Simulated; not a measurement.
Computed results, one entry a study.

```json
{"subject": "AgSb2 (built on the sites of a database entry of Sb2Au): relaxing the cell for a phonon run", "lattice_ang": [[0.0, 3.354, 3.354], [3.354, 0.0, 3.354], [3.354, 3.354, 0.0]], "atoms": [["Sb", 0.25, 0.25, 0.25], ["Sb", 0.75, 0.75, 0.75], ["Ag", 0.0, 0.0, 0.0]], "method": "DFT LDA, scalar-relativistic, plane waves, PAW", "program": "unnamed code", "settings_of_one_run": "cutoff 420 eV, 10×10×10 k-mesh, Methfessel-Paxton occupations, smearing width 0.15 eV", "cost": "3 runs, 14 s in all on 4 threads of Arm Neoverse V1, shared host (the runs of this entry)", "notes": "The structure was built from a prototype and need not be the compound’s stable phase. The runs are without spin polarisation, although the cell has an odd electron count. Spin-orbit coupling is left out, which can matter for the heavy elements here. The starting cell was built on a prototype and not taken from a measurement, so the phase need not exist.", "results": {"space_group_after_relaxation_within_0p01_a": "Fm-3m", "lattice_constant_a": "6.708 Å", "lattice_constant_b": "6.708 Å", "lattice_constant_c": "6.708 Å", "volume_per_atom": "25.2 Å³"}}
```

[Logs are printed without paths, hosts, clocks, repeated set-up lines and the standing remarks that a program may print on its own settings, such as how far it seeks lower states.]

[Hosts, paths, dates, database ids (printed as entryN), source tags and the programs' standing remarks are cut or masked in the printed files.]
